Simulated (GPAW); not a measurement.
# Ge K ELNES/XANES of Fe3Ge (Pm-3m) from DFT, part 2 of 3

What does one-electron theory with a core hole give for the Ge K edge of Fe3Ge (Pm-3m)?

GPAW 26.7.0; X-ray absorption from dipole matrix elements to empty bands, plane-wave PAW LDA.

So far. Step 2 (The field without a hole): The mesh shows no gap, so the system is treated as a metal and the core electron is put at the Fermi level (neutral cell). Step 3 (Spectrum without a core hole, ): The program stopped, so this step gives no result.

## (5) Spectrum with XCH, Ge atom 1

The holes are 7.3 Å apart. In GPAW the data set carries the hole's charge, so charge=0 means a charged cell and charge=-1 a neutral one. The excited electron is kept in the cell, where it fills the lowest empty states and screens the hole. After the field has converged, empty bands are computed with the density fixed and the dipole matrix elements are summed.

The absorber has 12 Fe at 2.59 Å (cuboctahedral, site symmetry m-3m).

Input file xas.py:

```python
import numpy as np
from ase import Atoms
from ase.parallel import parprint, paropen
from gpaw import GPAW, PW, FermiDirac, Mixer, MixerDif, setup_paths
from gpaw.test import gen
setup_paths.insert(0, '.')
gen('Ge', name='fch1s', xcname='LDA', corehole=(1, 0, 1), write_xml=True)
from gpaw.mpi import world
world.barrier()

atoms = Atoms('Ge8Fe24',
    cell=[[7.32100104, 0, 0],
     [0, 7.32100104, 0],
     [0, 0, 7.32100104]],
    scaled_positions=[[0, 0, 0],
     [0, 0, 0.5],
     [0, 0.5, 0],
     [0.5, 0, 0],
     [0, 0.5, 0.5],
     [0.5, 0, 0.5],
     [0.5, 0.5, 0],
     [0.5, 0.5, 0.5],
     [0.25, 0, 0.25],
     [0.25, 0, 0.75],
     [0.25, 0.5, 0.25],
     [0.75, 0, 0.25],
     [0.25, 0.5, 0.75],
     [0.75, 0, 0.75],
     [0.75, 0.5, 0.25],
     [0.75, 0.5, 0.75],
     [0.25, 0.25, 0],
     [0.25, 0.25, 0.5],
     [0.25, 0.75, 0],
     [0.75, 0.25, 0],
     [0.25, 0.75, 0.5],
     [0.75, 0.25, 0.5],
     [0.75, 0.75, 0],
     [0.75, 0.75, 0.5],
     [0, 0.25, 0.25],
     [0, 0.25, 0.75],
     [0, 0.75, 0.25],
     [0.5, 0.25, 0.25],
     [0, 0.75, 0.75],
     [0.5, 0.25, 0.75],
     [0.5, 0.75, 0.25],
     [0.5, 0.75, 0.75]],
    magmoms=[0.0, 0.0, 0.0, 0.0, 0.0, 0.0, 0.0, 0.0, 4.0, 4.0, 4.0, 4.0, 4.0, 4.0, 4.0, 4.0, 4.0, 4.0, 4.0, 4.0, 4.0, 4.0, 4.0, 4.0, 4.0, 4.0, 4.0, 4.0, 4.0, 4.0, 4.0, 4.0],
    pbc=True)
atoms.calc = calc = GPAW(legacy_gpaw=True, mode=PW(430), xc='LDA', setups={0: 'fch1s'},
    kpts={'size': (3, 3, 3), 'gamma': True}, occupations=FermiDirac(0.1),
    charge=-1, mixer=MixerDif(0.05, 8, 50), maxiter=150,
    convergence={'density': 0.0001}, txt='scf.txt')
energy = atoms.get_potential_energy() + calc.get_reference_energy()
ef = calc.get_fermi_level()
out = dict(energy=energy, fermi=ef, forces=atoms.get_forces().tolist(), magmoms=atoms.get_magnetic_moments().tolist())
parprint(f'all-electron energy {energy:.4f} eV, Fermi level {ef:.4f} eV')
ev = np.array([[calc.get_eigenvalues(k, s) for k in range(len(calc.get_ibz_k_points()))] for s in range(calc.get_number_of_spins())])
out['homo'], out['lumo'], out['counts'] = ev[ev < ef].max(), ev[ev > ef].min(), sorted(set((ev < ef).sum((0, 2)).tolist()))
out['filled'] = (ev[:, 0] < ef).sum(1).tolist()

from ase.units import Ha
from gpaw.xas import dipole_matrix_elements
nb = int(calc.get_number_of_electrons() / 2) + 355
top, nb = nb, nb + 8 + nb // 12
nscf = calc.fixed_density(kpts={'size': (3, 3, 3), 'gamma': True}, nbands=nb,
    convergence={'bands': top, 'eigenstates': 1e-5}, maxiter=60, txt='nscf.txt')
cell = atoms.cell.array
ops = [cell.T @ U.T @ np.linalg.inv(cell.T) for U in nscf.wfs.kd.symmetry.op_scc]
E = np.arange(-6, 34, 0.1)
fwhm = np.interp(E, [4, 25], [1.96, 3.5])
Y, X, zero, highest = 0, 0, 1e9, 1e9
for spin in range(nscf.get_number_of_spins()):
    wfs = nscf.wfs
    A = dipole_matrix_elements(wfs.setups[0])
    eps = np.zeros((wfs.kd.nibzkpts, nb))
    d = np.zeros((3, A.shape[1], wfs.kd.nibzkpts, nb), complex)
    for kpt in wfs.kpt_u:
        if kpt.s == spin and 0 in kpt.P_ani:
            eps[kpt.k] = kpt.eps_n * Ha
            d[:, :, kpt.k] = (kpt.weight * wfs.nspins / 2) ** 0.5 * np.inner(A, kpt.P_ani[0])
    world.sum(eps)
    world.sum(d)
    T = np.einsum('amkn,bmkn->abkn', d, d.conj()).real
    T = sum(np.einsum('ai,ijkn,bj->abkn', R, T, R) for R in ops) / len(ops)
    empty = eps > ef
    zero, highest = min(zero, eps[empty].min()), min(highest, eps[:, top - 1].min())
    lines = [(eps, T, empty)] if spin == 0 else lines + [(eps, T, empty)]
for eps, T, empty in lines:
    f = np.einsum('aakn->akn', T).reshape(3, -1)
    x = eps.ravel() - zero
    w = np.interp(x, E, fwhm) / 2.35482
    g = np.exp(-0.5 * ((E[:, None] - x) / w) ** 2) / (w * (2 * np.pi) ** 0.5)
    Y = Y + (f * empty.ravel()) @ g.T
    X = X + (f * ~empty.ravel()) @ g.T
out.update(E=E.round(2).tolist(), xas=Y.tolist(), xes=X.tolist(), zero=zero, valid=highest - zero, nk=len(eps), nb=nb)
for i in range(0, len(E), 10):
    parprint(f'{E[i]:7.2f}', *(f'{v:10.3e}' for v in Y[:, i]))
import json
with paropen('out.json', 'w') as f:
    json.dump(out, f)
```

The run is started by

```console
$ OMP_NUM_THREADS=1 mpirun -n 4 gpaw python xas.py
```

Numbers of over 12 decimals in the logs are rounded to 6 here.

Log:

```text
Input parameters:
  charge: -1
  convergence: {density: 0.0001}
  kpts: {gamma: True,
         size: (3, 3, 3)}
  maxiter: 150
  mixer: {backend: pulay,
          beta: 0.05,
          method: difference,
          nmaxold: 8,
          weight: 50}
  mode: {ecut: 430.0,
         name: pw}
  occupations: {fixmagmom: False,
                name: fermi-dirac,
                width: 0.1}
  setups: {0: fch1s}

Initialize ...

[... PAW data sets ...]

Reference energy: -1274406.699467  # eV

Spin-polarized calculation.
Initial magnetic moment: 96.000000

[... convergence settings ...]
Symmetries present (total): 48
  [... symmetry matrices ...]

27 k-points: 3 x 3 x 3 Monkhorst-Pack grid
4 k-points in the irreducible part of the Brillouin zone
       k-points in crystal coordinates                weights
   0:     0.00000000    0.00000000    0.00000000          1/27
   1:     0.33333333    0.00000000    0.00000000          6/27
   2:     0.33333333    0.33333333    0.00000000         12/27
   3:     0.33333333    0.33333333    0.33333333          8/27

Wave functions: Plane wave expansion
  Cutoff energy: 430.000 eV
  Number of coefficients (min, max): 7933, 8025
  Pulay-stress correction: 0.000000 eV/Ang^3 (de/decut=0.000000)
  Using FFTW library
  Wavefunction extrapolation:
    Improved wavefunction reuse through dual PAW basis

Occupation numbers: Fermi-Dirac:
  width: 0.1000  # eV

Eigensolver
   Davidson(niter=2)

Densities:
  Coarse grid: 36*36*36 grid
  Fine grid: 72*72*72 grid
  Total Charge: 0.000000

Density mixing:
  Method: difference
  Backend: pulay
  Linear mixing parameter: 0.05
  old densities: 8
  Width of damping distribution: 1.1
  Damping of long wavelength oscillations: 50

[... Hamiltonian set-up ...]
Number of atoms: 32
Number of atomic orbitals: 248
Number of bands in calculation: 197
Number of valence electrons: 225
Bands to converge: occupied

... initialized

Initializing position-dependent things.

Density initialized from atomic densities
Creating initial wave functions:
  197 bands from LCAO basis set

Positions:
   0 Ge     0.000000    0.000000    0.000000    ( 0.0000,  0.0000,  0.0000)
   1 Ge     0.000000    0.000000    3.660501    ( 0.0000,  0.0000,  0.0000)
   2 Ge     0.000000    3.660501    0.000000    ( 0.0000,  0.0000,  0.0000)
   3 Ge     3.660501    0.000000    0.000000    ( 0.0000,  0.0000,  0.0000)
   4 Ge     0.000000    3.660501    3.660501    ( 0.0000,  0.0000,  0.0000)
   5 Ge     3.660501    0.000000    3.660501    ( 0.0000,  0.0000,  0.0000)
   6 Ge     3.660501    3.660501    0.000000    ( 0.0000,  0.0000,  0.0000)
[...]
29 Fe     3.660501    1.830250    5.490751    ( 0.0000,  0.0000,  4.0000)
  30 Fe     3.660501    5.490751    1.830250    ( 0.0000,  0.0000,  4.0000)
  31 Fe     3.660501    5.490751    5.490751    ( 0.0000,  0.0000,  4.0000)

Unit cell:
           periodic     x           y           z      points  spacing
  1. axis:    yes    7.321001    0.000000    0.000000    36     0.2034
  2. axis:    yes    0.000000    7.321001    0.000000    36     0.2034
  3. axis:    yes    0.000000    0.000000    7.321001    36     0.2034

  Lengths:   7.321001   7.321001   7.321001
  Angles:   90.000000  90.000000  90.000000

Effective grid spacing dv^(1/3) = 0.2034

iter:   1  -326.914532                   +96.3464
iter:   2  -327.449888   -0.44  -1.18    +71.8913
iter:   3  -328.991092   -1.25  -1.31    +55.6422
iter:   4  -331.371722   -0.95  -1.37    +51.3662
iter:   5  -327.704323   -1.58  -1.48    +52.0983
iter:   6  -327.550186   -1.94  -1.61    +50.5435
iter:   7  -327.411670   -1.77  -1.68    +49.9659
iter:   8  -327.936903   -2.27  -2.01    +50.0454
iter:   9  -327.400692   -2.32  -1.84    +49.9750
iter:  10  -327.556805   -2.58  -2.17    +49.9657
iter:  11  -327.343488   -2.91  -2.16    +50.0334
[...]
Total magnetic moment: (0.000000, 0.000000, 49.725264)
Local magnetic moments:
   0 Ge ( 0.000000,  0.000000, -0.067706)
   1 Ge ( 0.000000,  0.000000, -0.064752)
   2 Ge ( 0.000000,  0.000000, -0.064752)
   3 Ge ( 0.000000,  0.000000, -0.064752)
   4 Ge ( 0.000000,  0.000000, -0.065591)
   5 Ge ( 0.000000,  0.000000, -0.065591)
   6 Ge ( 0.000000,  0.000000, -0.065591)
   7 Ge ( 0.000000,  0.000000, -0.065404)
   8 Fe ( 0.000000,  0.000000,  2.061355)
   9 Fe ( 0.000000,  0.000000,  2.061355)
  10 Fe ( 0.000000,  0.000000,  2.076044)
  11 Fe ( 0.000000,  0.000000,  2.061355)
  12 Fe ( 0.000000,  0.000000,  2.076044)
  13 Fe ( 0.000000,  0.000000,  2.061355)
  14 Fe ( 0.000000,  0.000000,  2.076044)
[...]
29 Fe ( 0.000000,  0.000000,  2.076044)
  30 Fe ( 0.000000,  0.000000,  2.076044)
  31 Fe ( 0.000000,  0.000000,  2.076044)

Energy contributions relative to reference atoms: (reference = -1274406.699467)

Kinetic:       +254.474683
Potential:     -210.569761
External:        +0.000000
XC:            -373.682383
Entropy (-ST):   -1.074164
Local:           +2.984403
SIC:             +0.000000
--------------------------
Free energy:   -327.867222
Extrapolated:  -327.330140

Spin contamination: 2.427446 electrons
Showing only first 2 kpts
                      Up                     Down
 Kpt  Band  Eigenvalues  Occupancy  Eigenvalues  Occupancy
  0   110      8.79350    1.00000     10.60024    0.08546
  0   111      8.79350    1.00000     10.75466    0.01956
  0   112      8.83249    1.00000     10.75466    0.01956
  0   113      8.83249    1.00000     10.75466    0.01956

  1   110      8.95125    1.00000     10.88927    0.00517
  1   111      8.95125    1.00000     10.89700    0.00478
  1   112      8.96094    1.00000     10.89700    0.00478
  1   113      8.97805    1.00000     10.91972    0.00381

Fermi level: 10.36321

No gap
No difference between direct/indirect transitions

Forces in eV/Ang:
  0 Ge    0.00000    0.00000    0.00000
  1 Ge    0.00000    0.00000    0.00000
  2 Ge    0.00000    0.00000    0.00000
  3 Ge    0.00000    0.00000    0.00000
  4 Ge    0.00000    0.00000    0.00000
  5 Ge    0.00000    0.00000    0.00000
  6 Ge    0.00000    0.00000    0.00000
[...]
29 Fe    0.00000   -0.01293    0.01293
 30 Fe    0.00000    0.01293   -0.01293
 31 Fe    0.00000    0.01293    0.01293
Scalar-relativistic atomic LDA calculation for Ge (Germanium, Z=32)
Core hole in 1s state (1s occupation: 1.0)
600 radial gridpoints.
|------------------------------------------------|
|------------------------------------------------|
[... the atom generator's iteration count ...]

Energy contributions:
-------------------------
Kinetic:    +1710.844898
XC:           -67.597811
Potential:  -3329.726068
-------------------------
Total:      -1686.478981

state      eigenvalue         ekin         rmax
-----------------------------------------------
1s^1.0 :  -416.103699   523.355709        0.031
2s^2.0 :   -53.782400   103.896801        0.173
2p^6.0 :   -48.117020   102.755257        0.137
3s^2.0 :    -7.160435    24.110857        0.528
3p^6.0 :    -5.251718    22.074494        0.522
3d^10.0:    -1.883494    17.161147        0.474
4s^2.0 :    -0.854104     3.249899        1.605
4p^2.0 :    -0.499182     2.192049        1.892
-----------------------------------------------
(units: Bohr and Hartree)

Generating PAW setup
Kinetic energy of the core from tauc = 1717.033517
Cutoffs:
rc(s)=1.900
rc(p)=1.900
rc(d)=1.900
rc(vbar)=1.710
rc(comp)=1.900
rc(nct)=1.900

Kinetic energy of the core states: 1699.961004
Charge: 1.0
Core electrons: 27.0
Valence electrons: 4.0
Pseudo-core charge: 1.602677
Shape function alpha=2.770
Pseudo-electron charge 5.996832
state    eigenvalue         norm
--------------------------------
4s(2) :    -0.854104     1.171742
*s    :     0.145896
4p(2) :    -0.499182     1.025335
*p    :     0.500818
*d    :     0.000000
--------------------------------

Diagonalizing with gridspacing h=0.050

state   all-electron     PAW
-------------------------------
4s:      -0.854104    -0.854489
4p:      -0.499182    -0.499521
*d:                   -0.122195
*f:                   -0.020524
-------------------------------
all-electron energy -1274734.0296 eV, Fermi level 10.3632 eV
  -6.00  6.800e-20  6.800e-20  6.800e-20
  -5.00  2.453e-16  2.453e-16  2.453e-16
  -4.00  2.152e-13  2.152e-13  2.152e-13
  -3.00  4.644e-11  4.644e-11  4.644e-11
  -2.00  2.517e-09  2.517e-09  2.517e-09
  -1.00  3.572e-08  3.572e-08  3.572e-08
  -0.00  1.495e-07  1.495e-07  1.495e-07
[...]
31.00  1.954e-07  1.954e-07  1.954e-07
  32.00  2.150e-07  2.150e-07  2.150e-07
  33.00  2.506e-07  2.506e-07  2.506e-07
[key lines of the parts left out:]
Converged after 32 iterations.
Dipole moment: (0.000000, 0.000000, 0.000000) |e|*Ang
```

Wall time 14 min (4 MPI ranks of Arm Neoverse V1, shared host); peak memory 1.2 GiB; 57 min of CPU time.

The Ge K spectrum, Ge atom 1, excited-electron core hole (neutral cell) (energy from the lowest empty level; intensity scaled to a mean of 1 over the first 20 eV):

| E (eV) | intensity |
| --- | --- |
| -2.0 | 0.01 |
| -1.5 | 0.04 |
| -1.0 | 0.13 |
| -0.5 | 0.30 |
| 0.0 | 0.53 |
| 0.5 | 0.76 |
| 1.0 | 0.95 |
| 1.5 | 1.09 |
| 2.0 | 1.17 |
| 2.5 | 1.13 |
| 3.0 | 1.00 |
| 3.5 | 0.86 |
| 4.0 | 0.76 |
| 4.5 | 0.72 |
| 5.0 | 0.75 |
| 5.5 | 0.91 |
| 6.0 | 1.17 |
| 6.5 | 1.47 |
| 7.0 | 1.69 |
| 7.5 | 1.75 |
| 8.0 | 1.67 |
| 8.5 | 1.54 |
| 9.0 | 1.43 |
| 9.5 | 1.38 |
| 10.0 | 1.37 |
| 10.5 | 1.36 |
| 11.0 | 1.31 |
| 11.5 | 1.19 |
| 12.0 | 1.03 |
| 12.5 | 0.86 |
| 13.0 | 0.74 |
| 13.5 | 0.69 |
| 14.0 | 0.69 |
| 14.5 | 0.73 |
| 15.0 | 0.76 |
| 15.5 | 0.76 |
| 16.0 | 0.73 |
| 16.5 | 0.69 |
| 17.0 | 0.65 |
| 17.5 | 0.63 |
| 18.0 | 0.64 |
| 18.5 | 0.67 |
| 19.0 | 0.73 |
| 19.5 | 0.79 |
| 20.0 | 0.84 |
| 20.5 | 0.86 |
| 21.0 | 0.86 |
| 21.5 | 0.82 |
| 22.0 | 0.77 |
| 22.5 | 0.70 |
| 23.0 | 0.65 |
| 23.5 | 0.60 |
| 24.0 | 0.57 |
| 24.5 | 0.57 |
| 25.0 | 0.58 |
| 25.5 | 0.61 |
| 26.0 | 0.63 |
| 26.5 | 0.66 |
| 27.0 | 0.68 |
| 27.5 | 0.68 |
| 28.0 | 0.68 |
| 28.5 | 0.68 |
| 29.0 | 0.68 |
| 29.5 | 0.68 |
| 30.0 | 0.68 |
| 30.5 | 0.68 |
| 31.0 | 0.69 |
| 31.5 | 0.72 |
| 32.0 | 0.76 |

Main maxima below 30 eV (height): 2.0 eV (1.17), 7.4 eV (1.75), 15.2 eV (0.76) and 20.6 eV (0.87). A K edge sees empty p states on the absorber.

The energy difference (zero at 11084 eV) isn't read as a photon energy: for so heavy an absorber the terms left out (the hole's spin, the functional's error) amount to tens of eV or more.

## (6) Reference energy of the supercell

The cell changes for the next run, so it gets a reference energy of its own.

Input file scf.py:

```python
import numpy as np
from ase import Atoms
from ase.parallel import parprint, paropen
from gpaw import GPAW, PW, FermiDirac, Mixer, MixerDif, setup_paths
from gpaw.test import gen
setup_paths.insert(0, '.')
gen('Ge', name='nch1s', xcname='LDA', corehole=(1, 0, 0), write_xml=True)
from gpaw.mpi import world
world.barrier()

atoms = Atoms('Ge4Fe12',
    cell=[[3.66050052, 3.66050052, 3.66050052],
     [-3.66050052, 3.66050052, -3.66050052],
     [-3.66050052, -3.66050052, 3.66050052]],
    scaled_positions=[[0, 0, 0],
     [0, 0.5, 0.5],
     [0.5, 0, 0.5],
     [0.5, 0.5, 0],
     [0.25, 0.75, 0],
     [0.25, 0.25, 0.5],
     [0.75, 0.75, 0.5],
     [0.75, 0.25, 0],
     [0.25, 0, 0.75],
     [0.25, 0.5, 0.25],
     [0.75, 0, 0.25],
     [0.75, 0.5, 0.75],
     [0.5, 0.25, 0.25],
     [0.5, 0.75, 0.75],
     [0, 0.25, 0.75],
     [0, 0.75, 0.25]],
    magmoms=[0.0, 0.0, 0.0, 0.0, 4.0, 4.0, 4.0, 4.0, 4.0, 4.0, 4.0, 4.0, 4.0, 4.0, 4.0, 4.0],
    pbc=True)
atoms.calc = calc = GPAW(legacy_gpaw=True, mode=PW(430), xc='LDA', setups={0: 'nch1s'},
    kpts={'size': (3, 3, 3), 'gamma': True}, occupations=FermiDirac(0.1),
    charge=0, mixer=MixerDif(0.05, 8, 50), maxiter=150,
    convergence={'density': 0.0001}, txt='scf.txt')
energy = atoms.get_potential_energy() + calc.get_reference_energy()
ef = calc.get_fermi_level()
out = dict(energy=energy, fermi=ef, forces=atoms.get_forces().tolist(), magmoms=atoms.get_magnetic_moments().tolist())
parprint(f'all-electron energy {energy:.4f} eV, Fermi level {ef:.4f} eV')
ev = np.array([[calc.get_eigenvalues(k, s) for k in range(len(calc.get_ibz_k_points()))] for s in range(calc.get_number_of_spins())])
out['homo'], out['lumo'], out['counts'] = ev[ev < ef].max(), ev[ev > ef].min(), sorted(set((ev < ef).sum((0, 2)).tolist()))
out['filled'] = (ev[:, 0] < ef).sum(1).tolist()
import json
with paropen('out.json', 'w') as f:
    json.dump(out, f)
```

The run is started by

```console
$ OMP_NUM_THREADS=1 mpirun -n 4 gpaw python scf.py
```

Log:

```text
Input parameters:
  convergence: {density: 0.0001}
  kpts: {gamma: True,
         size: (3, 3, 3)}
  maxiter: 150
  mixer: {backend: pulay,
          beta: 0.05,
          method: difference,
          nmaxold: 8,
          weight: 50}
  mode: {ecut: 430.0,
         name: pw}
  occupations: {fixmagmom: False,
                name: fermi-dirac,
                width: 0.1}
  setups: {0: nch1s}

Initialize ...

[...]
4s(2) :    -0.438785     1.111852
*s    :     0.561215
4p(2) :    -0.148734     1.010717
*p    :     0.851266
*d    :     0.000000
--------------------------------

Diagonalizing with gridspacing h=0.050

state   all-electron     PAW
-------------------------------
4s:      -0.438785    -0.439067
4p:      -0.148734    -0.148919
*d:                    0.033272
*f:                    0.068661
-------------------------------
all-electron energy -642909.1525 eV, Fermi level 10.2822 eV
[key lines of the parts left out:]
Converged after 27 iterations.
Dipole moment: (0.000000, -0.000000, -0.000000) |e|*Ang
Free energy:   -142.832870
Fermi level: 10.28216
```

Run time: 57 s. Hardware: 4 MPI ranks; peak memory 0.52 GiB; 3.8 min of CPU time.

Reference energy: -642909.152 eV with the cores included.

(Part 2 of 3 ends here.)

[Banner, clock and machine lines of the logs are left out without a mark of their own.]

[Logs are printed without paths, hosts, clocks, repeated set-up lines and the standing remarks that a program may print on its own settings, such as how far it seeks lower states.]

[Hosts, paths, dates, database ids (printed as entryN), source tags and the programs' standing remarks are cut or masked in the printed files.]

[Lists of maxima count a maximum above −3 eV only where it reaches 4 % of the highest in the window and stands out from its surroundings by 2 % of it (1.5 % where it reaches 55 %); shoulders and weaker maxima are passed over, and of the rest the first, up to two pre-edge ones and the few strongest are named.]
